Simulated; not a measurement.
Entries from a set of simulations; values are calculated unless marked as measured.

```
! title: A hypothetical structure for Ti4Pt
! method: DFT, PBE, plane-wave PAW, files of the set soft_1, scalar-relativistic, no spin, cell and ions relaxed at zero pressure; PAW set soft_1 (and 1 further level or step)
! program: unnamed code
! settings of one run: cutoff 420 eV, 10×10×10 k-mesh, Fermi-Dirac occupations, smearing width 0.05 eV, PAW set soft 1
! cost: 2 runs, 2.8 min in all on 4 threads of Arm Neoverse V2, shared host (the runs of this entry)
! notes: Bands cross the Fermi level, so it is a metal or semimetal at this level. Spin-orbit coupling is left out, which can matter for elements this heavy. The runs have no spin, and magnetism wasn’t tested.
! space group, relaxed: I4/mmm
! conventional cell: a = 3.157, b = 3.157, c = 16.653 Å; α = 90.0°, β = 90.0°, γ = 90.0°
! volume per atom: 16.60 Å³ (guess 16.01)
CELL_PARAMETERS angstrom
0.00000 2.23255 8.32673
2.23176 0.00000 8.32673
2.23176 2.23255 0.00000
ATOMIC_POSITIONS crystal
Pt 0.00000 0.00000 0.00000
Ti 0.59549 0.59549 0.40451
Ti 0.19698 0.19698 0.80302
Ti 0.80302 0.80302 0.19698
Ti 0.40451 0.40451 0.59549
```

[Logs are printed without paths, hosts, clocks, repeated set-up lines and the standing remarks that a program may print on its own settings, such as how far it seeks lower states.]

[Hosts, paths, dates, database ids (printed as entryN), source tags and the programs' standing remarks are cut or masked in the printed files.]
